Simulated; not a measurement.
Records of electronic-structure calculations.

## Photoemission of Si(111) with F on 25 % of the top atoms and H on the rest

The cell holds 32 atoms: 1 F, 7 H and 24 Si. Its edges and angles: a = 7.679 Å, b = 7.679 Å, c = 24.144 Å, α = 90.0°, β = 90.0°, γ = 60.0°. It derives from Si. How the cell was made: terminated face; group: F; share of top atoms: 0.25; rest: H; oxygen in back bonds: 0; lower face: H. Regions: ad, 4 atoms (1 F and 3 H); L1, 4 atoms (4 Si); L2, 4 atoms (4 Si); L3, 4 atoms (4 Si); mid, 4 atoms (4 Si); rest, 12 atoms (8 Si and 4 H). Vacuum lies along c.

```yaml
method: DFT, PBE, plane-wave PAW, default files, scalar-relativistic
program: unnamed code
settings_of_one_run: cutoff 420 eV, 3×3×1 k-mesh, Fermi-Dirac occupations, smearing width 0.02 eV, photon energies (21.2, 100, 1486.7, 5414.7) eV, gaussian fwhm 0.3 eV, lorentzian fwhm at zero 0.1 eV, sample temperature 300 K, light unpolarised, analyser angle 60 deg from the beam (unpolarised) or the polarisation (linear), emission gaussian fwhm 0.5 eV, emission angle 60 deg from the normal, DOS method Gaussian, spectral half width 0.08 eV, supercell matrix ([2, 0, 0], [0, 2, 0], [0, 0, 1]), paw, dipole on
cost: 2 runs, 5.7 min in all on 4 threads of Intel Xeon at 2.80GHz (Skylake/Cascade Lake), shared host (the runs of this entry)
notes: The program’s warnings: xc potential rough in thin density. The affinity uses the Kohn–Sham gap, which is too small, so the true affinity is lower and the true ionisation potential usually higher.
ionisation_potential: 5.22 eV (upper face; lower face 4.66 eV)
electron_affinity_kohn_sham: 4.14 eV (slab's lowest empty level against the upper vacuum)
si_core_shifts_among_the_listed_atoms_from_the_last_listed_one: -0.02 to +0.84 eV
```

The valence top of Si(111) with F on 25 % of the top atoms and H on the rest lies 5.22 eV (upper face; lower face 4.66 eV) below the vacuum and the lowest empty level 4.14 eV below the vacuum of the upper face. Only the strongest levels a point were stored, too few to count surface states.

### Si(111) with Cl on 25 % of the top atoms and H on the rest: bands and core levels

The cell holds 32 atoms: 1 Cl, 7 H and 24 Si. Its edges and angles: a = 7.679 Å, b = 7.679 Å, c = 24.594 Å, α = 90.0°, β = 90.0°, γ = 60.0°. It derives from Si. How the cell was made: terminated face; group: Cl; share of top atoms: 0.25; rest: H; oxygen in back bonds: 0; lower face: H. Regions: ad, 4 atoms (1 Cl and 3 H); L1, 4 atoms (4 Si); L2, 4 atoms (4 Si); L3, 4 atoms (4 Si); mid, 4 atoms (4 Si); rest, 12 atoms (8 Si and 4 H). Vacuum lies along c.

```yaml
method: DFT, PBE, plane-wave PAW, default files, scalar-relativistic
program: unnamed code
settings_of_one_run: cutoff 420 eV, 3×3×1 k-mesh, Fermi-Dirac occupations, smearing width 0.02 eV, photon energies (21.2, 150, 1486.7, 5414.7) eV, gaussian fwhm 0.35 eV, lorentzian fwhm at zero 0.1 eV, sample temperature 20 K, light linear, emission gaussian fwhm 0.8 eV, emission angle 60 deg from the normal, DOS method Gaussian, spectral half width 0.2 eV, supercell matrix ([2, 0, 0], [0, 2, 0], [0, 0, 1]), paw, dipole on
cost: 2 runs, 4.8 min in all on 4 threads of Intel Xeon at 2.80GHz (Skylake/Cascade Lake), shared host (the runs of this entry)
notes: The program’s warnings: xc potential rough in thin density. The affinity uses the Kohn–Sham gap, which is too small, so the true affinity is lower and the true ionisation potential usually higher.
ionisation_potential: 5.20 eV (upper face; lower face 4.68 eV)
electron_affinity_kohn_sham: 4.10 eV (slab's lowest empty level against the upper vacuum)
si_core_shifts_among_the_listed_atoms_from_the_last_listed_one: +0.00 to +0.74 eV
```

The valence top of Si(111) with Cl on 25 % of the top atoms and H on the rest lies 5.20 eV (upper face; lower face 4.68 eV) below the vacuum and the lowest empty level 4.10 eV below the vacuum of the upper face. Only the strongest levels a point were stored, too few to count surface states.

[Logs are printed without paths, hosts, clocks, repeated set-up lines and the standing remarks that a program may print on its own settings, such as how far it seeks lower states.]

[Hosts, paths, dates, database ids (printed as entryN), source tags and the programs' standing remarks are cut or masked in the printed files.]

[Maps of the electrostatic potential energy from the program leave out the sawtooth potential of an applied field or a dipole correction, so their vacuum need not be flat; work functions include it.]
